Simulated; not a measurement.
# The honeycomb AlP monolayer between two gates

Aim: charge, voltage and capacitance of the honeycomb AlP monolayer in a field-effect set-up.

Method: plane-wave DFT, PBE-D3(BJ), built-in PAW, in the first sound run; inputs show where later runs differ.

### 1. The structure

The cell holds 2 atoms: 1 P and 1 Al. Cell: a = 3.940 Å, b = 3.940 Å, c = 31.600 Å, α = 90.0°, β = 90.0°, γ = 120.0°. Vacuum lies along c.

### 2. Relaxing the slab

The starting cell is a guess, so the in-plane lattice and the atoms are relaxed first, with the slab cut off from its images along the normal.

File input.yaml:

```yaml
crystal:
  lattice:
    - [3.94, 0.0, 0.0]
    - [-1.97, 3.4121400909, 0.0]
    - [0.0, 0.0, 31.5999999996]
  atoms:
    - { symbol: P, position: [0.6666666667, 0.3333333333, 0.4952531646] }
    - { symbol: Al, position: [0.3333333333, 0.6666666667, 0.5047468354] }
  periodic: [true, true, false]
kpoints:
  mp_grid: { grid: [12, 12, 1] }
hamiltonian:
  xc: pbe
  dispersion: d3bj
scf:
  occupations: { method: fermi_dirac, width: 0.05 }
  convergence: { dr2_threshold: 1.0e-09 }
relax:
  f_tol: 0.004
  max_steps: 90
  cell: {}
output:
  write_potential: true
  write_density: true
  volumetric_format: npy
```

The run is started by

```bash
$ dft run input.yaml --threads 4 --pin off --max-ram 8192MiB --backend cpu --events-out ev --progress --plain --runs-dir out
```

Numbers of over 12 decimals in the logs are rounded to 6 here.

The log of the run:

```text
Warning: relax.cell: scf.convergence.dr2_threshold = 1e-9 eV is looser than the 1.88519181925e-10 eV advised for a relaxation that steers and ends on the stress (1e-10 eV for each atom of the cell: 2, times the square of relax.cell.stress_2d_tol = 0.05 N/m over 10.3 Å (the atoms' height at the walk's start and 5 Å past either face), 4.854e-2 GPa, over a crystal's default 0.05). What an SCF threshold leaves in a stress goes as its square root, and in the free energy as the threshold itself, and one threshold admits the most on a small cell: [figures from the program's tests cut] Set scf.convergence.dr2_threshold to 1.88519181925e-10 eV or tighter. [rest of the remark cut]
Engine: dft, x86_64-unknown-linux-gnu
Pseudopotentials: kind: paw
Pseudopotential: P, paw, valence charge 5, recommended cutoff 420 eV (normal), P.paw
Pseudopotential: Al, paw, valence charge 3, recommended cutoff 420 eV (normal), Al.paw
Functional definition: PBE
  parameter kappa = 0.804
  parameter beta = 0.066725
  exchange = pbe_x(kappa = kappa, mu = beta*pi^2/3)
  correlation = pbe_c(beta = beta)
Crystal: 2 atoms, lattice volume = 424.825 Å³
Basis set: ecut = 420 eV, 8385 PW (Γ), exchange–correlation on 54×54×432 points (8 copies of the dense FFT grid, shifted against one another)
Bands: 8, of which v1, the nominal top of the filled ones, is band 4 counted from 1 (3 counted from 0)
Symmetry: 6 space group operations
Space group: P3m1 (ITA 156), of the structure as read, at distance tolerance 7.5e-5 Å
k-points: 19 of 144 (time reversal used)
Non-local potential: P, projectors of the file, l = 0: 2, l = 1: 2, l = 2: 2
Non-local potential: Al, projectors of the file, l = 0: 2, l = 1: 2, l = 2: 1
PAW form: soft (Blöchl's): semilocal exchange-correlation on the pseudo side does not see the compensation charge
PAW one-centre angular grid: P, 110 points (default); XC on 64 Gauss nodes
PAW one-centre angular grid: Al, 110 points (default); XC on 64 Gauss nodes
Initial density: superposition of atomic densities (neutral atoms: chi_scale 0, normalization atom), corrected by the library's trained network
Initial wavefunctions: pseudopotential atomic-orbital guess
Functional: x = pbe(κ = 0.804, μ = 0.219515), c = pbe(β = 0.066725)
SCF iter   1: F=—  HF=-1293.630516 eV  |F-HF|=—  |Δ(HF+E_count)|=         —  Δρ=1.30e-3  dr2=1.49e-2  ethr=1.77e-3  ⟨swp⟩=10.7  Hψ=2020  notcnv=0
preconditioner: auto → none  [insulator: Δε(μ)=2.239 eV  Ē_g=8.689 eV  σ=0.050 eV  W_gap=1.00  n_scr=14 (ndim 8)  ℏωp=5.1 eV  f_vac=0.817  D(μ)=0.00/eV (n_scr^D=0)  ε∞_Penn≈1.3]
SCF iter   2: F=—  HF=-1293.630387 eV  |F-HF|=—  |Δ(HF+E_count)|=   1.29e-4  Δρ=6.03e-4  dr2=5.80e-3  ethr=1.86e-4  ⟨swp⟩=3.5  Hψ=474  notcnv=0
SCF iter   3: F=—  HF=-1293.629889 eV  |F-HF|=—  |Δ(HF+E_count)|=   4.97e-4  Δρ=2.84e-4  dr2=1.48e-3  ethr=7.25e-5  ⟨swp⟩=3.7  Hψ=342  notcnv=0
SCF iter   4: F=—  HF=-1293.629875 eV  |F-HF|=—  |Δ(HF+E_count)|=   1.46e-5  Δρ=1.41e-4  dr2=1.22e-4  ethr=1.85e-5  ⟨swp⟩=2.8  Hψ=268  notcnv=0
SCF iter   5: F=—  HF=-1293.629997 eV  |F-HF|=—  |Δ(HF+E_count)|=   1.22e-4  Δρ=4.41e-5  dr2=1.03e-5  ethr=1.52e-6  ⟨swp⟩=2.9  Hψ=302  notcnv=0
SCF iter   6: F=—  HF=-1293.630041 eV  |F-HF|=—  |Δ(HF+E_count)|=   4.39e-5  Δρ=7.44e-6  dr2=2.54e-7  ethr=1.29e-7  ⟨swp⟩=2.9  Hψ=321  notcnv=0
SCF iter   7: F=—  HF=-1293.630053 eV  |F-HF|=—  |Δ(HF+E_count)|=   1.27e-5  Δρ=1.25e-6  dr2=1.28e-8  ethr=3.17e-9  ⟨swp⟩=3.1  Hψ=295  notcnv=0
SCF iter   8: F=-1293.630053 eV  HF=-1293.630053 eV  |F-HF|=1.38e-10  |Δ(HF+E_count)|=   3.01e-8  Δρ=2.24e-7  dr2=2.76e-10  ethr=1.25e-11  ⟨swp⟩=9.6  Hψ=1103  notcnv=0
SCF 1 converged in 8 iterations: F = -1293.630053 eV  dr2 = 2.76e-10
  greatest PAW one-centre occupation: 0.781 electrons in one spin orbital (limit 2), on the P atom at site 0 (counted from 0), in its partial waves of l = 0
relax step   1: F+E_penalty+E_count = -1293.63005338 eV  Δ(F+E_penalty+E_count) = +0.000e0 eV  max|allowed force component| = 1.421e-1 eV/Å  Δτ_max = 0.0000 Å  P = -0.835 N/m  Ω = 424.825 Å³  fix = [c, alpha, beta]  reactions: c -0.000 N/m  (8 SCF iters, accepted)
Crystal: 2 atoms, lattice volume = 421.810 Å³
Basis set: ecut = 420 eV, 8337 PW (Γ), exchange–correlation on 54×54×432 points (8 copies of the dense FFT grid, shifted against one another)
Initial density: handed on by an earlier stage of this run
Initial wavefunctions: those handed on with the density
iter 1 solved again at ethr=9.02e-6 eV; its pass at ethr=3.10e-3 eV (dr2=7.22e-4 eV) is discarded
SCF iter   1: F=—  HF=-1293.636969 eV  |F-HF|=—  |Δ(HF+E_count)|=         —  Δρ=2.76e-4  dr2=7.47e-4  ethr=9.02e-6  ⟨swp⟩=3.1  Hψ=1715  notcnv=0
preconditioner: auto → none  [insulator: Δε(μ)=2.330 eV  Ē_g=8.783 eV  σ=0.050 eV  W_gap=1.00  n_scr=14 (ndim 8)  ℏωp=5.1 eV  f_vac=0.816  D(μ)=0.00/eV (n_scr^D=0)  ε∞_Penn≈1.3]
SCF iter   2: F=—  HF=-1293.636795 eV  |F-HF|=—  |Δ(HF+E_count)|=   1.74e-4  Δρ=1.19e-4  dr2=2.35e-4  ethr=9.02e-6  ⟨swp⟩=2.4  Hψ=218  notcnv=0
SCF iter   3: F=—  HF=-1293.636764 eV  |F-HF|=—  |Δ(HF+E_count)|=   3.13e-5  Δρ=7.20e-5  dr2=8.72e-5  ethr=2.94e-6  ⟨swp⟩=2.7  Hψ=233  notcnv=0
SCF iter   4: F=—  HF=-1293.636769 eV  |F-HF|=—  |Δ(HF+E_count)|=   5.15e-6  Δρ=3.50e-5  dr2=1.09e-5  ethr=1.09e-6  ⟨swp⟩=2.2  Hψ=206  notcnv=0
SCF iter   5: F=—  HF=-1293.636768 eV  |F-HF|=—  |Δ(HF+E_count)|=   1.03e-6  Δρ=1.03e-5  dr2=6.14e-7  ethr=1.36e-7  ⟨swp⟩=2.5  Hψ=213  notcnv=0
SCF iter   6: F=—  HF=-1293.636781 eV  |F-HF|=—  |Δ(HF+E_count)|=   1.24e-5  Δρ=2.32e-6  dr2=7.55e-8  ethr=7.67e-9  ⟨swp⟩=2.6  Hψ=246  notcnv=0
SCF iter   7: F=—  HF=-1293.636781 eV  |F-HF|=—  |Δ(HF+E_count)|=   4.84e-9  Δρ=5.65e-7  dr2=3.60e-9  ethr=9.44e-10  ⟨swp⟩=2.5  Hψ=225  notcnv=0
SCF iter   8: F=-1293.636781 eV  HF=-1293.636781 eV  |F-HF|=1.64e-10  |Δ(HF+E_count)|=  2.52e-10  Δρ=1.53e-7  dr2=2.07e-10  ethr=1.25e-11  ⟨swp⟩=11.3  Hψ=972  notcnv=0
SCF 2 converged in 8 iterations: F = -1293.636781 eV  dr2 = 2.07e-10
relax step   2: F+E_penalty+E_count = -1293.63678062 eV  Δ(F+E_penalty+E_count) = -6.727e-3 eV  max|allowed force component| = 1.005e-1 eV/Å  Δτ_max = 0.0123 Å  P = -0.402 N/m  Ω = 421.810 Å³  energy of the carried Pulay correction = +5.948e-5 eV  fix = [c, alpha, beta]  reactions: c -0.000 N/m  (8 SCF iters, accepted)
Crystal: 2 atoms, lattice volume = 419.611 Å³
Basis set: ecut = 420 eV, 8277 PW (Γ), exchange–correlation on 54×54×432 points (8 copies of the dense FFT grid, shifted against one another)
iter 1 solved again at ethr=4.57e-5 eV; its pass at ethr=3.10e-3 eV (dr2=3.65e-3 eV) is discarded
SCF iter   1: F=—  HF=-1293.643022 eV  |F-HF|=—  |Δ(HF+E_count)|=         —  Δρ=4.59e-4  dr2=3.77e-3  ethr=4.57e-5  ⟨swp⟩=2.4  Hψ=1756  notcnv=0
preconditioner: auto → none  [insulator: Δε(μ)=2.369 eV  Ē_g=8.846 eV  σ=0.050 eV  W_gap=1.00  n_scr=14 (ndim 8)  ℏωp=5.1 eV  f_vac=0.817  D(μ)=0.00/eV (n_scr^D=0)  ε∞_Penn≈1.3]
SCF iter   2: F=—  HF=-1293.642954 eV  |F-HF|=—  |Δ(HF+E_count)|=   6.79e-5  Δρ=3.39e-4  dr2=3.16e-3  ethr=4.57e-5  ⟨swp⟩=2.9  Hψ=315  notcnv=0
SCF iter   3: F=—  HF=-1293.642322 eV  |F-HF|=—  |Δ(HF+E_count)|=   6.32e-4  Δρ=1.56e-4  dr2=1.39e-4  ethr=3.95e-5  ⟨swp⟩=2.3  Hψ=209  notcnv=0
SCF iter   4: F=—  HF=-1293.642335 eV  |F-HF|=—  |Δ(HF+E_count)|=   1.32e-5  Δρ=5.95e-5  dr2=1.19e-5  ethr=1.74e-6  ⟨swp⟩=2.8  Hψ=259  notcnv=0
SCF iter   5: F=—  HF=-1293.642355 eV  |F-HF|=—  |Δ(HF+E_count)|=   2.04e-5  Δρ=1.03e-5  dr2=3.65e-7  ethr=1.49e-7  ⟨swp⟩=2.8  Hψ=252  notcnv=0
SCF iter   6: F=—  HF=-1293.642370 eV  |F-HF|=—  |Δ(HF+E_count)|=   1.42e-5  Δρ=9.00e-7  dr2=5.51e-9  ethr=4.56e-9  ⟨swp⟩=2.7  Hψ=269  notcnv=0
SCF iter   7: F=-1293.642370 eV  HF=-1293.642370 eV  |F-HF|=1.33e-10  |Δ(HF+E_count)|=   1.35e-9  Δρ=2.32e-7  dr2=1.96e-10  ethr=1.25e-11  ⟨swp⟩=12.5  Hψ=1097  notcnv=0
SCF 3 converged in 7 iterations: F = -1293.642370 eV  dr2 = 1.96e-10
  greatest PAW one-centre occupation: 0.779 electrons in one spin orbital (limit 2), on the P atom at site 0 (counted from 0), in its partial waves of l = 0
relax step   3: F+E_penalty+E_count = -1293.64236965 eV  Δ(F+E_penalty+E_count) = -5.589e-3 eV  max|allowed force component| = 4.004e-2 eV/Å  Δτ_max = 0.0357 Å  P = +0.071 N/m  Ω = 419.611 Å³  energy of the carried Pulay correction = +1.031e-4 eV  fix = [c, alpha, beta]  reactions: c +0.000 N/m  (7 SCF iters, accepted)
[...]
relax step   4: F+E_penalty+E_count = -1293.64543811 eV  Δ(F+E_penalty+E_count) = -3.068e-3 eV  max|allowed force component| = 6.479e-3 eV/Å  Δτ_max = 0.0755 Å  P = -0.059 N/m  Ω = 422.360 Å³  energy of the carried Pulay correction = +4.860e-5 eV  fix = [c, alpha, beta]  reactions: c -0.000 N/m  (8 SCF iters, accepted)
[...]
relax step   5: F+E_penalty+E_count = -1293.64560157 eV  Δ(F+E_penalty+E_count) = -1.635e-4 eV  max|allowed force component| = 2.136e-3 eV/Å  Δτ_max = 0.0165 Å  P = -0.004 N/m  Ω = 422.050 Å³  energy of the carried Pulay correction = +5.473e-5 eV  fix = [c, alpha, beta]  reactions: c -0.000 N/m  (7 SCF iters, accepted)
[...]
relax step   6: F+E_penalty+E_count = -1293.64562137 eV  Δ(F+E_penalty+E_count) = -1.980e-5 eV  max|allowed force component| = 2.278e-4 eV/Å  Δτ_max = 0.0090 Å  P = -0.008 N/m  Ω = 422.097 Å³  energy of the carried Pulay correction = +5.380e-5 eV  fix = [c, alpha, beta]  reactions: c -0.000 N/m  (6 SCF iters, accepted)
Initial wavefunctions: pseudopotential atomic-orbital guess (no wavefunctions were taken with the density)
iter 1 solved again at ethr=8.27e-7 eV; its pass at ethr=3.10e-3 eV (dr2=6.62e-5 eV) is discarded
SCF iter   1: F=—  HF=-1293.645517 eV  |F-HF|=—  |Δ(HF+E_count)|=         —  Δρ=2.07e-6  dr2=6.97e-9  ethr=8.27e-7  ⟨swp⟩=4.7  Hψ=2650  notcnv=0
eigensolver tolerance schedule: the retry pair's looser diagonalisation over-reported the residual by 9491.45 of it (diagonalisation noise at an unbounded share of the residual, at the tolerance the schedule requests for it); recorded, not acted on — ethr = c·dr2/N_el stays at c = 1.0e-1
SCF iter   2: F=—  HF=-1293.645569 eV  |F-HF|=—  |Δ(HF+E_count)|=   5.18e-5  Δρ=1.17e-6  dr2=2.45e-9  ethr=8.71e-11  ⟨swp⟩=5.2  Hψ=436  notcnv=0
SCF iter   3: F=-1293.645569 eV  HF=-1293.645569 eV  |F-HF|=2.87e-9  |Δ(HF+E_count)|=   2.02e-9  Δρ=8.12e-7  dr2=8.90e-10  ethr=1.25e-11  ⟨swp⟩=15.1  Hψ=1350  notcnv=0
SCF 7 converged in 3 iterations: F = -1293.645569 eV  dr2 = 8.90e-10
relax step   7: F+E_penalty+E_count = -1293.64556904 eV  Δ(F+E_penalty+E_count) = +5.233e-5 eV  max|allowed force component| = 2.296e-4 eV/Å  Δτ_max = 0.0000 Å  P = -0.009 N/m  Ω = 422.097 Å³  fix = [c, alpha, beta]  reactions: c -0.000 N/m  stress off target by 8.66e-3 N/m on what of the cell is left free  SCF on the basis re-selected at this cell (its energy is not comparable with the rows above)  (3 SCF iters)
basis re-selected at this cell: Δ(F+E_penalty+E_count) = +5.233e-5 eV, ΔP = -0.001 N/m vs the last step (what re-selecting the basis moved, of the pressure what is left beyond the Pulay correction that the steps carried, after the strain that the cell walked since its last selection, with what the two solves' SCF thresholds leave and, on support functions, any second-order correction that the steps lacked; it is no m [...]
WARN: The output density's exchange-correlation potential varies sharply where the density is thin. Do not read a vacuum level from v_tot or v_xc, or from such a field of the output density. On a cell that repeats whose density bears no net charge and no dipole along the vacuum's axis use v_es (v_loc + v_h of the components); under efield.dipole_correction with no amplitude use v_es + v_field, which holds any externa [...]
SCF converged after 3 iterations
Free energy (F): -1293.645569 eV
Harris-Foulkes:  -1293.645569 eV  (|F-HF|=2.87e-9)
Internal energy: -1293.645569 eV  (E = F + TS)
E sigma→0 (E₀):  -1293.645569 eV
Fermi energy:    -4.184955 eV
--- Per-component energies (eV) ---
  E_band       = -76.350379
  E_kinetic    = 91.708263
  E_local      = -3202.086173  (includes V_loc(G=0)·N_el)
  E_nonlocal   = 44.835233
  E_hartree    = 1544.315238
  E_xc         = -100.116693
  E_vxc        = -88.056762  (∫ρ·V_xc dr)
  E_paw        = -1036.918849  (= ΣΔE_a)
  E_vpaw       = -11.381137  (= ΣTr[D̂ρ^β])
  E_aug_tail   = 0.000001  (compensation charges beyond the density's cutoff)
  E_ewald      = 1364.868367
  E_disp       = -0.250955  (pairwise vdW)
  E_smearing   = -0.000000  (= −TS)
  E_closure    = 0.000000  (closes the sum)
  Σ components = -1293.645569   (vs F -1293.645569, Δ=0.00e0)
--- Forces (eV/Å), atoms counted from 1 ---
  atom   1  P      0.00000000     0.00000000     0.00023109
  atom   2  Al     0.00000000    -0.00000000    -0.00022815
  max |Σ_I F_I| component: 2.94e-6 eV/Å
--- 2D stress c σ (N/m, compression-positive) ---
       -0.008665       0.000000       0.000000
        0.000000      -0.008665      -0.000000
        0.000000      -0.000000      -0.000000
  P = ½ c Tr σ = -0.0087 N/m
--- Band table (eV; the first three rows and the last of 19) ---
  k-point 0: bands = ["-15.9630", "-7.2551", "-6.2971", "-6.2971", "-2.9667", "-0.9267", "-0.7851", "-0.7851"]
  k-point 1: bands = ["-15.9005", "-7.1863", "-6.7651", "-6.3875", "-2.6051", "-0.9389 (-0.9389°)", "-0.7174", "-0.5413"]
  k-point 2: bands = ["-15.7184", "-7.7339", "-6.9838", "-6.6102", "-2.2179", "-0.9841 (-0.9841°)", "-0.2036", "-0.1071"]
  k-point 18: bands = ["-14.4335", "-10.4152", "-8.8545", "-5.3533", "-2.6876", "0.0493", "0.5619", "0.9798"]
  ° read free of the cell's end (the report's vacuum.weakly_bound_levels)
--- Relaxed structure (6 steps of the walk, 6 accepted, 1 SCFs on fresh bases) ---
  F+E_penalty+E_count = -1293.64556904 eV   max|allowed force component| = 2.296e-4 eV/Å   (the final SCF, on the basis selected at the relaxed cell)
  cell:  # Å, volume = 422.0972 Å³
    - [3.927330, 0.0, 0]
    - [-1.963665, 3.401167, 0]
    - [0, 0, 31.5999999996]
  atoms:
    - { symbol: P, position: [0.666667, 0.333333, 0.499965] }
    - { symbol: Al, position: [0.333333, 0.666667, 0.500035] }
```

The job ended after 25 s (4 threads of AMD EPYC (Zen 3), shared host; peak memory 0.64 GiB).

Step by step:

```tsv
step	energy less that of the first step (eV)	largest force component (eV/Å)	volume (Å³)
1	0.0000	0.1421	424.83
2	-0.0067	0.1005	421.81
3	-0.0123	0.0400	419.61
4	-0.0154	0.0065	422.36
5	-0.0155	0.0021	422.05
6	-0.0156	0.0002	422.10
7*	-0.0155	0.0002	422.10
```

Relaxation steps marked * repeat the geometry before them on a plane-wave basis chosen anew for their cell, so energy and pressure can jump there.

The run keeps the 6 symmetry operations that it works with, so distortions that break them were not tested.

```tsv
cell as run	before	after	change
a (Å)	3.940	3.927	-0.3 %
b (Å)	3.940	3.927	-0.3 %
```

The atoms that moved most (Å, along periodic axes as changes of fractional coordinates times the final cell, across vacuum about the mean position):

```tsv
atom	dx	dy	dz	length
P1	0.000	0.000	0.149	0.149
Al2	0.000	0.000	-0.149	0.149
```

The relaxed structure:

```xyz
2
Lattice="3.9273 0.0000 0.0000 -1.9637 3.4012 0.0000 0.0000 0.0000 31.6000" Properties=species:S:1:pos:R:3
P     1.9637    1.1337   15.7989
Al    0.0000    2.2674   15.8011
```

This step gave:

| Property | Result |
| --- | --- |
| gap on the k-mesh | 2.349 eV |

The lattice constant a goes from 3.940 to 3.927 Å.

[end of part 1 of 4]

[Logs are printed without paths, hosts, clocks, repeated set-up lines and the standing remarks that a program may print on its own settings, such as how far it seeks lower states.]

[Hosts, paths, dates, database ids (printed as entryN), source tags and the programs' standing remarks are cut or masked in the printed files.]

[Maps of the electrostatic potential energy from the program leave out the sawtooth potential of an applied field or a dipole correction, so their vacuum need not be flat; planar profiles and work functions include it.]
